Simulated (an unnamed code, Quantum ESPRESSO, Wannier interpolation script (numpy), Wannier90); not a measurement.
# Do two codes agree on the Hall response of free-standing square Nb monolayer, spacing 3.288 A?, part 2 of 2

Aim: run one cell of free-standing square Nb monolayer, spacing 3.288 A through two programs and see how far the Hall conductivities agree, and at what cost.

unnamed code, and Quantum ESPRESSO with Wannier90; PBE, plane waves, spinors with spin–orbit coupling; Wannier interpolation.

So far. Step 4 (Berry-phase sums): On the meshes from coarse to fine the spin Hall component z:xy at 200 K reads -0.385, -0.348 and -0.345 (hbar/e) e²/h. The last step changes it by under 1 %. Step 5 (Self-consistent run, Quantum ESPRESSO): The run ends ferromagnetic, in the typed pattern.

### Step 8. Subspace and localisation

Level of this step: PBE plane-wave DFT on spinors with spin-orbit coupling, PseudoDojo norm-conserving fully relativistic potentials; Wannier functions (Wannier90).

Wannier90 first disentangles the subspace, then fixes the gauge.

Input file w.win:

```
num_wann = 18
num_bands = 81
exclude_bands = 1-8
dis_win_max = 20.93
dis_froz_max = 1.62
dis_num_iter = 200
dis_conv_tol = 1e-7
dis_mix_ratio = 0.8
num_iter = 200
conv_tol = 1e-6
conv_window = 4
num_print_cycles = 50
guiding_centres = true
spinors = true
spn_formatted = true
write_u_matrices = true
begin projections
f=0.000000,0.000000,0.500000:s;p;d
end projections
begin unit_cell_cart
ang
 3.28800000 0.00000000 0.00000000
 0.00000000 3.28800000 0.00000000
 0.00000000 0.00000000 14.00000000
end unit_cell_cart
begin atoms_frac
Nb 0.00000000 0.00000000 0.50000000
end atoms_frac
mp_grid = 4 4 1
begin kpoints
 0.0000000000 0.0000000000 0.0000000000
 0.0000000000 0.2500000000 0.0000000000
 0.0000000000 0.5000000000 0.0000000000
 ... (the rest of the uniform mesh)
end kpoints
```

Command:

```sh
OMP_NUM_THREADS=1 mpirun -n 2 wannier90.x w > wannier90.out
```

Log:

```text
[excerpt: banners, tables of k-points and intermediate centres left out]
                                    SYSTEM
                                    ------
                              Lattice Vectors (Ang)
                    a_1     3.288000   0.000000   0.000000
                    a_2     0.000000   3.288000   0.000000
                    a_3     0.000000   0.000000  14.000000
                   Unit Cell Volume:     151.35322  (Ang^3)
                        Reciprocal-Space Vectors (Ang^-1)
                    b_1     1.910944   0.000000   0.000000
[...]
 All done: wannier90 exiting
```

This step gave:

```
gauge-invariant spread : 23.71 Å²
diagonal spread        : 0.01184 Å²
off-diagonal spread    : 6.072 Å²
total spread           : 29.79 Å²
```

Interpolated by postw90 (geninterp) along a path through the zone, the model misses the run's bands near the Fermi energy by 26 meV r.m.s. (143 meV at most).

### Step 9. Berry-phase sums

The same sums are made on Wannier90's model.

A script takes Wannier90's subspace and gauge as they are, with no iterations of its own, and reads the exact spin matrices. Pairs of states closer than 0.02 eV are damped in the spin and orbital sums (the key broadening serves the optics alone). Meshes are rounded to multiples of the Wannier mesh, and the results are averaged over the point group, which imposes its zeros and equalities. The key l_leaves_out drops the listed p shells from the orbital operator. The cell holds 14.0 Å along the normal, vacuum included. Logs give S/cm of that cell; tables and results give the sheet's conductance, and components with a current or field along the normal have no meaning. The axis is that of the majority spin, which the programs print as a positive magnetization.

Input file berry.in:

```
seed = w
model = wannier90
reduce_mesh = true
fermi_energy = -1.37756
temperature = 200
threads = 2
electrons = 5
moments = -0.000 0.000 1.872
meshes = 48 48 1  108 108 1  160 160 1
outer_window = -5.15 20.93
frozen_window = -5.15 1.62
l_leaves_out = 2  # p shells of the metals
broadening = 0.2
plane = -0.5 -0.5 -0.0  1 0 0  0 1 0
plane_points = 61
node_window = 0.2
node_mesh = 14
```

Command:

```sh
python berry.py berry.in
```

Log:

```text
Wannier interpolation of Berry-phase quantities

 bands 81, functions 18, k-points 16 (4 4 1), neighbours 6
 states in the outer window: 75 to 80; frozen: 9 to 14
 subspace: Omega_I = 23.7058 A^2 [...]; least singular value of the projections 1.11e-01; [...]; share on the trial orbitals 0.9674
 total spread 29.7898 A^2
   n      centre (A)                     spread (A^2)
   1    0.3826    0.4363    7.8282     1.8463
   2    0.2055    0.1556    5.9905     1.7638
   3    0.4343    0.4958    6.3062     1.8644
   4    0.3704    0.3088    7.9289     1.7509
   5   -0.4515    0.4624    7.2413     1.6740
   6   -0.4940    0.5205    6.6827     1.6893
[...]
sums are averaged over 16 operations of the point group (8 with time reversal)
 Fermi level of the model for 5 electrons at 200 K: -1.3811 eV (-3 meV from the typed one)
 model ready after 1 s

 anomalous Hall conductivity at the Fermi level (S/cm)
   mesh            T = 0: yz          zx          xy    |  T: yz          zx          xy       seconds   points summed
   48   48    1          0.0         0.0       -99.3  |         0.0         0.0      -124.1       0.7      2304
  108  108    1          0.0         0.0      -142.2  |         0.0         0.0      -179.5       0.6      1680
  160  160    1          0.0         0.0      -145.4  |         0.0         0.0      -182.0       1.2      3696
 mesh 48 48 1: spin Hall z:xy x:yz y:zx     -89.7      -0.7     -10.0; orbital     935.2    -223.1      55.9; Nernst   0.000   0.000   0.759
 mesh 108 108 1: spin Hall z:xy x:yz y:zx    -111.9      -0.7     -10.4; orbital     940.1    -223.2      59.1; Nernst   0.000   0.000   1.015
 mesh 160 160 1: spin Hall z:xy x:yz y:zx    -111.2      -0.6     -10.5; orbital     939.3    -223.5      53.4; Nernst   0.000   0.000   0.983
 largest part removed by the averaging on the shifted mesh 48 48 1 (noise of model and mesh): ahc 0, shc 6, ohc 154

 at the Fermi level, T = 200 K: states below 4.999, density of states 2.144 /eV a cell
 anomalous Nernst conductivity yz zx xy (A/(m K)):     0.000     0.000     0.983
 plasma energies xx yy zz (eV):    3.012    3.012    0.000
 spin moment of the model (muB):    0.000    0.000    2.634
 orbital moment about the atoms (muB):   0.0000   0.0000  -0.0660
 spin Hall conductivity ((hbar/e) S/cm); rows current, columns field
   x         0.0        0.0        0.0
             0.0        0.0       -0.6
             0.0       10.5        0.0
   y         0.0        0.0        0.6
             0.0        0.0        0.0
           -10.5        0.0        0.0
   z         0.0     -111.2        0.0
           111.2        0.0        0.0
             0.0        0.0        0.0
 orbital (atom-centred) Hall conductivity ((hbar/e) S/cm); rows current, columns field
   x         0.0        0.0        0.0
             0.0        0.0     -223.5
             0.0      -53.4        0.0
   y         0.0        0.0      223.5
             0.0        0.0        0.0
            53.4        0.0        0.0
   z         0.0      939.3        0.0
          -939.3        0.0        0.0
             0.0        0.0        0.0
[...]
curvature map on 61 x 61 points: largest |Omega| x y z (A^2)        0.6        1.1      104.1

 touching points of neighbouring bands within 0.2 eV: 0 found (0 s; the search isn't exhaustive)
    k (fractional)              lower band  E-EF (eV)  Chern number

 done after 4 s
```

The job ended after 4.4 s (2 threads; peak memory 0.11 GiB; 7.1 s of CPU time).

The model follows the run's bands within 1.5 eV of the Fermi energy to 26 meV r.m.s. and 143 meV at worst, inside the 50 and 400 meV that were set as limits.

On the meshes from coarse to fine the Hall conductance at 200 K reads -0.448, -0.649 and -0.658 e²/h. The last step changes it by about 1 %.

On the meshes from coarse to fine the spin Hall component z:xy at 200 K reads -0.324, -0.404 and -0.402 (hbar/e) e²/h. The last step changes it by under 1 %.

### Step 10. Side by side

Potentials: norm-conserving in the unnamed code, norm-conserving in Quantum ESPRESSO (the same PseudoDojo files). Cutoffs 890 and 952.4 eV, self-consistent meshes 6×6×1 and 6×6×1, smearing 0.05 and 0.05 eV.

```
                                              quantity  unnamed  Quantum ESPRESSO
                          Hall conductivity, xy (e²/h)   -0.534            -0.658
                spin Hall conductivity ((hbar/e) e²/h)   -0.345            -0.402
miss along the path near the Fermi energy, r.m.s. (eV)  0.03417            0.0258
```

The runs together. Table of anomalous Hall conductivity by shift of the Fermi energy, zero at the neutral filling:

```
shift of the Fermi energy (eV)  unnamed (e²/h)  Quantum ESPRESSO (e²/h)
                         -1.50          0.022                    0.025
                         -1.40          0.032                    0.036
                         -1.30          0.136                    0.017
                         -1.20           0.22                   -0.034
                         -1.10          0.339                     0.49
                         -1.00          0.147                    0.172
                         -0.90          0.215                    0.073
                         -0.80           0.83                    0.962
                         -0.65           1.08                    0.947
                         -0.55          0.394                    0.537
                         -0.45         -0.156                   -0.046
                         -0.35          0.044                   -0.208
                         -0.25          0.419                    0.134
                         -0.15           0.02                   -0.429
                         -0.05         -0.245                   -0.534
                          0.00         -0.534                   -0.658
                          0.05          -1.20                    -1.24
                          0.15         -0.937                    -1.46
                          0.25           0.28                    0.255
                          0.35         -0.531                    -1.12
                          0.45         -0.471                   -0.579
                          0.55         -0.445                   -0.475
                          0.65          -1.53                    -1.32
                          0.80          -1.24                    -1.60
                          0.90          -1.55                    -1.33
                          1.00          0.023                    0.245
                          1.10          -1.22                   -0.418
                          1.20         -0.373                   -0.408
                          1.30         -0.408                    0.277
                          1.40         -0.281                     0.01
                          1.50         -0.569                   -0.353
```

### Step 11. By hand

The log gives -182.0 S/cm for a cell 14.00 Å high. A sheet's conductance is that value times the height: -182.0 S/cm × 14.00×10⁻⁸ cm = -2.547×10⁻⁵ S. One quantum is e²/h = 3.874×10⁻⁵ S, so the sheet carries -0.658 e²/h, whatever the vacuum.

### Step 12. Summary of results

* Hall conductivity, xy, the unnamed code: -0.534 e²/h
* Hall conductivity, xy, Quantum ESPRESSO: -0.658 e²/h
* spin Hall conductivity, the unnamed code: -0.345 (hbar/e) e²/h
* spin Hall conductivity, Quantum ESPRESSO: -0.402 (hbar/e) e²/h

The Hall conductivities, -0.534 and -0.658, differ by 19 % of the larger, more than the last mesh step of either sum. The cause can lie in the models or in the self-consistent states themselves; these runs don't tell which. The spin Hall conductivities, -0.345 and -0.402, differ by 14 % of the larger. In doubt for the unnamed code: the Hall value (on a common mesh another Wannier model of this state gives -0.306 against -0.542 for one component). A shift of the Fermi energy by ±0.1 eV moves the largest component of the unnamed-code model between -1.67 and -0.116 e²/h, so doping, disorder or another functional can change it much. The curve is so steep there that the model's miss of 34 meV alone stands for about 0.33 e²/h. Over the scan the two curves (xy) lie furthest apart at a shift of 1.10 eV (-1.22 against -0.418), which is 42 % of the larger curve's peak. Both models are summed by one script on like meshes, so this tests the states and the Wannier functions, not the sum. The spin operators differ too: projected for the unnamed code, exact for Quantum ESPRESSO. The self-consistent runs give net moments of 2.62 and 2.62 μB a cell. In the results only the spin Hall component with the spin along the moments is given; where spin–orbit splittings are small, it also hangs on the damping of close pairs (0.02 eV here). Only the intrinsic part is computed; wherever there are carriers, scattering adds side-jump and skew parts of either sign. The typed magnetic state was kept; it was not shown to be the lowest, and a real sample may order otherwise. The atoms were not relaxed.

[Logs and program files are shortened in this print: banners, set-up blocks, solver, clock and traceback lines can be left out without a mark of their own.]

[Logs are printed without paths, hosts, clocks, repeated set-up lines and the standing remarks that a program may print on its own settings, such as how far it seeks lower states.]

[Hosts, paths, dates, database ids (printed as entryN), source tags and the programs' standing remarks are cut or masked in the printed files.]

[Where a cell is said to come from a database of computed structures, the database is the Materials Project.]

[Lattice constants of own cells that a recipe calls measured were typed without a cited source.]

[This study's Quantum ESPRESSO runs used version 7.5.]
